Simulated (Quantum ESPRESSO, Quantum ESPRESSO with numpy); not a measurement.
# Band extrema and thermoelectric coefficients of MgHgSe2 (invented, CuAu-ordered zincblende type), part 7 of 7

Aim: where do the bands of MgHgSe2 (invented, CuAu-ordered zincblende type) have their extrema, how heavy are electrons and holes, and what Seebeck coefficient follows?

Quantum ESPRESSO 7.5; DFT PBE, scalar-relativistic, plane waves, GBRV ultrasoft pseudopotentials.

So far. Step 6 (Bands along a path): On this path the gap is direct, 0.53 eV, with the valence top at Γ and the conduction bottom at Γ. Step 7 (Effective masses): The refined gap is 0.529 eV, within a few meV of the value on the ground-state mesh. Spin–orbit coupling is left out, and with these heavy atoms it can move the edges and change the masses.

## Step 8: Boltzmann transport at constant relaxation time (continued)

Rigid bands, constant relaxation time; rows that the mesh does not resolve are left out; y agrees with x. Transport, by row, the first 40 of 41 rows:

| T (K) | doping (cm^-3, + holes) | mu - E_VBM (eV) | S x (uV/K) | S z (uV/K) | sigma/tau x (1/(Ω m s)) | sigma/tau z (1/(Ω m s)) | kappa_e/tau x (W/(m K s)) | kappa_e/tau z (W/(m K s)) | S² sigma/tau x (W/(m K² s)) | S² sigma/tau z (W/(m K² s)) | R_H, B along z (cm³/C) | Lorenz number (1e-8 V²/K²) | conductivity mass (m_e) | minority/majority carriers | mean S with tau ~ 1/DOS (uV/K) |
| --- | --- | --- | --- | --- | --- | --- | --- | --- | --- | --- | --- | --- | --- | --- | --- |
| 300 | -1.00e21 | 1.759 | -18.2 | -18.9 | 6.59e19 | 6.18e19 | 4.84e14 | 4.52e14 | 2.19e10 | 2.21e10 | -0.00537 | 2.44 | 0.437 | 1.60e-31 | 2.8 |
| 300 | -3.00e20 | 1.394 | -12.5 | -15.5 | 2.75e19 | 2.45e19 | 2.02e14 | 1.78e14 | 4.32e9 | 5.89e9 | -0.0202 | 2.44 | 0.319 | 7.10e-25 | 3.2 |
| 300 | -1.00e20 | 1.076 | -19.4 | -20.9 | 1.38e19 | 1.14e19 | 1.03e14 | 8.50e13 | 5.22e9 | 5.01e9 | -0.0627 | 2.47 | 0.216 | 4.70e-19 | 1.2 |
| 300 | -3.00e19 | 0.8354 | -34.3 | -36.1 | 6.13e18 | 4.76e18 | 4.29e13 | 3.44e13 | 7.20e9 | 6.19e9 | -0.208 | 2.35 | 0.149 | 1.70e-14 | -7.3 |
| 300 | 1.00e17 | 0.1635 | 770.8 | 760.8 | 3.10e15 | 2.58e15 | 1.96e10 | 1.74e10 | 1.84e9 | 1.49e9 | 101 | 2.15 | 0.964 | 4.70e-6 | 688.3 |
| 300 | 1.00e18 | 0.1039 | 572.6 | 562.8 | 3.10e16 | 2.57e16 | 1.94e11 | 1.72e11 | 1.02e10 | 8.15e9 | 10.1 | 2.13 | 0.964 | 4.70e-8 | 500 |
| 300 | 3.00e18 | 0.0752 | 478.3 | 468.7 | 9.30e16 | 7.71e16 | 5.82e11 | 5.17e11 | 2.13e10 | 1.69e10 | 3.36 | 2.13 | 0.964 | 5.10e-9 | 405.8 |
| 300 | 1.00e19 | 0.0429 | 375.7 | 366.9 | 3.10e17 | 2.56e17 | 1.95e12 | 1.73e12 | 4.38e10 | 3.44e10 | 0.994 | 2.14 | 0.964 | 4.40e-10 | 303.3 |
| 300 | 3.00e19 | 0.0114 | 284.4 | 277.9 | 9.33e17 | 7.57e17 | 5.94e12 | 5.21e12 | 7.55e10 | 5.85e10 | 0.319 | 2.17 | 0.967 | 4.30e-11 | 212.4 |
| 300 | 1.00e20 | -0.0296 | 192.5 | 192.4 | 3.10e18 | 2.44e18 | 2.04e13 | 1.74e13 | 1.15e11 | 9.03e10 | 0.0854 | 2.25 | 0.98 | 2.70e-12 | 122.2 |
| 300 | 3.00e20 | -0.0805 | 127.2 | 133.4 | 8.92e18 | 7.07e18 | 6.14e13 | 4.99e13 | 1.44e11 | 1.26e11 | 0.023 | 2.31 | 1.02 | 1.20e-13 | 63.7 |
| 300 | 1.00e21 | -0.1639 | 76.7 | 77.3 | 2.74e19 | 2.31e19 | 1.93e14 | 1.53e14 | 1.61e11 | 1.38e11 | 0.00474 | 2.31 | 1.09 | 1.50e-15 | 36.8 |
| 600 | -3.00e20 | 1.384 | -29.3 | -32.2 | 2.74e19 | 2.43e19 | 4.17e14 | 3.71e14 | 2.34e10 | 2.52e10 | -0.0203 | 2.54 | 0.321 | 1.50e-12 | 10.4 |
| 600 | -1.00e20 | 1.067 | -38.9 | -42.5 | 1.37e19 | 1.13e19 | 1.96e14 | 1.64e14 | 2.07e10 | 2.04e10 | -0.0631 | 2.39 | 0.218 | 2.10e-9 | -0.8 |
| 600 | -3.00e19 | 0.8227 | -68.1 | -70 | 5.87e18 | 4.63e18 | 7.94e13 | 6.37e13 | 2.72e10 | 2.27e10 | -0.213 | 2.26 | 0.155 | 7.90e-7 | -15.9 |
| 600 | -1.00e19 | 0.6766 | -116.3 | -116.2 | 2.40e18 | 1.88e18 | 3.00e13 | 2.38e13 | 3.24e10 | 2.54e10 | -0.639 | 2.09 | 0.126 | 4.00e-5 | -47.9 |
| 600 | -3.00e18 | 0.5711 | -193.9 | -192.9 | 8.04e17 | 6.35e17 | 9.37e12 | 7.45e12 | 3.02e10 | 2.36e10 | -2.13 | 1.95 | 0.113 | 0.001 | -125 |
| 600 | -1.00e18 | 0.5004 | -277 | -275.6 | 2.82e17 | 2.23e17 | 3.51e12 | 2.80e12 | 2.16e10 | 1.70e10 | -6.29 | 2.08 | 0.109 | 0.012 | -211.1 |
| 600 | -1.00e17 | 0.4041 | -367 | -364.9 | 5.26e16 | 4.18e16 | 2.89e12 | 2.30e12 | 7.08e9 | 5.56e9 | -32.7 | 9.17 | - | 0.44 | -359.6 |
| 600 | 1.00e17 | 0.3612 | -243.3 | -240 | 2.75e16 | 2.19e16 | 4.79e12 | 3.81e12 | 1.63e9 | 1.26e9 | -52 | 29 | - | 0.44 | -429.4 |
| 600 | 1.00e18 | 0.2714 | 530.9 | 529.9 | 3.33e16 | 2.68e16 | 4.16e12 | 3.27e12 | 9.38e9 | 7.51e9 | -1.15 | 20.7 | 0.919 | 0.014 | -509.3 |
| 600 | 3.00e18 | 0.2151 | 576.6 | 573.4 | 8.82e16 | 7.09e16 | 2.56e12 | 1.96e12 | 2.93e10 | 2.33e10 | 1.95 | 4.77 | 1.03 | 0.0016 | -190.2 |
| 600 | 1.00e19 | 0.1524 | 491.9 | 488.5 | 2.89e17 | 2.33e17 | 4.20e12 | 3.11e12 | 7.00e10 | 5.55e10 | 0.685 | 2.37 | 1.04 | 1.40e-4 | 311.4 |
| 600 | 3.00e19 | 0.0941 | 400.3 | 397 | 8.64e17 | 6.95e17 | 1.14e13 | 8.39e12 | 1.38e11 | 1.09e11 | 0.228 | 2.15 | 1.05 | 1.50e-5 | 301.3 |
| 600 | 1.00e20 | 0.0267 | 301.4 | 298.3 | 2.86e18 | 2.29e18 | 3.76e13 | 2.71e13 | 2.60e11 | 2.04e11 | 0.0653 | 2.13 | 1.06 | 1.20e-6 | 213.5 |
| 600 | 3.00e20 | -0.0432 | 218.5 | 214.5 | 8.40e18 | 6.75e18 | 1.11e14 | 7.75e13 | 4.01e11 | 3.10e11 | 0.0194 | 2.12 | 1.08 | 1.10e-7 | 136.3 |
| 600 | 1.00e21 | -0.142 | 142.9 | 131.4 | 2.66e19 | 2.13e19 | 3.54e14 | 2.34e14 | 5.42e11 | 3.67e11 | 0.00451 | 2.11 | 1.14 | 4.70e-9 | 73.4 |
| 900 | -1.00e20 | 1.051 | -59.6 | -64.6 | 1.34e19 | 1.11e19 | 2.83e14 | 2.39e14 | 4.74e10 | 4.63e10 | -0.0643 | 2.36 | 0.224 | 5.60e-6 | -3.8 |
| 900 | -3.00e19 | 0.8011 | -100.7 | -103.9 | 5.56e18 | 4.42e18 | 1.08e14 | 8.82e13 | 5.64e10 | 4.77e10 | -0.217 | 2.17 | 0.163 | 4.70e-4 | -31.7 |
| 900 | -1.00e19 | 0.6454 | -159.9 | -161.3 | 2.23e18 | 1.76e18 | 4.28e13 | 3.46e13 | 5.69e10 | 4.57e10 | -0.645 | 2.15 | 0.138 | 0.01 | -83.9 |
| 900 | -3.00e18 | 0.5316 | -222.9 | -223.9 | 8.34e17 | 6.58e17 | 2.64e13 | 2.07e13 | 4.15e10 | 3.30e10 | -1.84 | 3.51 | - | 0.13 | -170 |
| 900 | -1.00e18 | 0.4777 | -232.9 | -235 | 4.88e17 | 3.85e17 | 3.14e13 | 2.40e13 | 2.65e10 | 2.13e10 | -3.08 | 7.08 | - | 0.48 | -224.4 |
| 900 | -1.00e17 | 0.4505 | -214.5 | -217.9 | 3.75e17 | 2.96e17 | 3.75e13 | 2.85e13 | 1.72e10 | 1.40e10 | -3.84 | 11 | - | 0.93 | -257.1 |
| 900 | 1.00e17 | 0.4444 | -206.6 | -210.5 | 3.55e17 | 2.80e17 | 3.92e13 | 2.97e13 | 1.51e10 | 1.24e10 | -4 | 12.1 | - | 0.93 | -264.6 |
| 900 | 1.00e18 | 0.4184 | -151.8 | -158 | 2.86e17 | 2.25e17 | 4.70e13 | 3.55e13 | 6.58e9 | 5.62e9 | -4.51 | 18.1 | - | 0.49 | -302.8 |
| 900 | 3.00e18 | 0.3721 | 43.5 | 31.6 | 2.28e17 | 1.78e17 | 5.83e13 | 4.40e13 | 4.31e8 | 1.78e8 | -3.89 | 28.1 | - | 0.15 | -345.6 |
| 900 | 1.00e19 | 0.2897 | 408.7 | 392.9 | 3.20e17 | 2.48e17 | 4.52e13 | 3.39e13 | 5.35e10 | 3.83e10 | -0.363 | 15.5 | 0.97 | 0.019 | -378.7 |
| 900 | 3.00e19 | 0.2048 | 449.8 | 434.6 | 8.20e17 | 6.33e17 | 3.02e13 | 2.10e13 | 1.66e11 | 1.20e11 | 0.135 | 3.98 | 1.12 | 0.0021 | -176.1 |
| 900 | 1.00e20 | 0.1084 | 367 | 351.5 | 2.66e18 | 2.05e18 | 5.26e13 | 3.31e13 | 3.59e11 | 2.54e11 | 0.0516 | 2.08 | 1.15 | 1.90e-4 | 163.9 |
| 900 | 3.00e20 | 0.0145 | 279.6 | 262.7 | 7.87e18 | 6.02e18 | 1.43e14 | 8.72e13 | 6.15e11 | 4.16e11 | 0.0164 | 1.9 | 1.16 | 1.80e-5 | 177.2 |

Mean of the diagonal. The Seebeck coefficient by p-type doping:

| p-type doping (cm^-3) | 300 K (μV/K) | 600 K (μV/K) | 900 K (μV/K) |
| --- | --- | --- | --- |
| 1.0e17 | 768 | -242 | -208 |
| 1.0e18 | 569 | 531 | -154 |
| 3.0e18 | 475 | 576 | 39.5 |
| 1.0e19 | 373 | 491 | 403 |
| 3.0e19 | 282 | 399 | 445 |
| 1.0e20 | 192 | 300 | 362 |
| 3.0e20 | 129 | 217 | 274 |
| 1.0e21 | 76.9 | 139 | 184 |

The density of states has structure finer than the step of the table below, so its rows give means over 0.2 eV, whole bins alone (the curve runs from -1.5 to 2.02 eV). Peaks (eV: height): -1.28: 5.79, -0.40: 5.76.

Table of density of states by energy, zero at the valence-band maximum; means over each step:

| energy (eV) | density of states (states/eV/cell) |
| --- | --- |
| -1.4 | 5.54 |
| -1.2 | 5.31 |
| -1.0 | 3.66 |
| -0.8 | 3.37 |
| -0.6 | 3.43 |
| -0.4 | 4.00 |
| -0.2 | 1.61 |
| 0.0 | 0.195 |
| 0.2 | 0 |
| 0.4 | 0 |
| 0.6 | 0.00585 |
| 0.8 | 0.0189 |
| 1.0 | 0.0375 |
| 1.2 | 0.0656 |
| 1.4 | 0.104 |
| 1.6 | 0.233 |
| 1.8 | 0.433 |

The hot, lightly doped rows show conduction by both carriers. Its onset is set by the gap, which a semilocal level does not get right.

Settings: bands on 14×14×10 points, 1385 star functions (5 a point), sums on 81×81×60; no shift of the gap.

The thermal density-of-states mass of electrons, 0.088 mₑ, differs from 0.072 mₑ from the curvature and the valley count: the sum on the mesh is rough for so light a band.

## Step 9: Outcome

```json
{
 "gap": "0.529 eV, direct",
 "valence-band maximum": "Γ",
 "conduction-band minimum": "Γ",
 "electron masses (mₑ)": "0.0635, 0.0635, 0.0935",
 "hole masses along [100], from the top branch down (mₑ)": "3.3, 0.0632",
 "hole masses along [001], from the top branch down (mₑ)": "0.92, 0.92",
 "Seebeck coefficient at 300 K, p-type 1e19 cm⁻³ (x, y, z)": "376, 376, 367 µV/K"
}
```

What this shows: MgHgSe2 (invented, CuAu-ordered zincblende type) has a direct gap of 0.53 eV at this level, from Γ to Γ, with conductivity masses of 0.071 mₑ (from the curvature) for electrons and 0.96 mₑ (thermal average) for holes. It turns non-parabolic quickly (1.6 per eV), so the mass rises with filling. The valence top is 2-fold degenerate, so holes have several branches whose masses depend on direction. At 1e20 cm⁻³ and 300 K the power factor over τ is larger for holes, by a factor of 21; equal relaxation times are assumed, which favours heavy bands. At low doping and high temperature, carriers excited across this gap cut the Seebeck coefficient and raise the Lorenz number. Between 1e17 and 1e18 cm⁻³ the Seebeck coefficient of holes falls by 198 µV/K, the (k/e) ln 10 = 198 µV/K a decade of a non-degenerate gas. Semilocal functionals usually give gaps that are too small, and light masses that are too light along with them. Spin–orbit coupling is left out, which can shift and split bands of the heavier elements. The structure was built on a prototype and is not known to exist; its stability against other structures was not tested.

Wall times in the study that this comes from, which may hold more runs than are used here (Quantum ESPRESSO's pw.x, PBE, MgHgSe2, 4 atoms, cutoff 45 Ry), all on 4 MPI ranks of Intel Xeon Platinum 8488C (Sapphire Rapids), shared host:

| run | k-mesh | dense mesh | runs | wall time |
| --- | --- | --- | --- | --- |
| SCF | 4×4×4 | – | 1 | 12 s |
| cell relaxation | 6×6×4 | – | 1 | 3.4 min |
| SCF | 6×6×4 | – | 1 | 22 s |
| states at fixed density | 14×14×10 | 14×14×10 | 1 | 75 s |
| bands at fixed density | – | – | 2 | 29 to 91 s each |

Each time is that of one step. Some steps read the files of earlier runs, which need not all be listed here.

[Launcher and loader lines and one remark on files are left out of these logs.]

[Logs are printed without paths, hosts, clocks, repeated set-up lines and the standing remarks that a program may print on its own settings, such as how far it seeks lower states.]

[Hosts, paths, dates, database ids (printed as entryN), source tags and the programs' standing remarks are cut or masked in the printed files.]
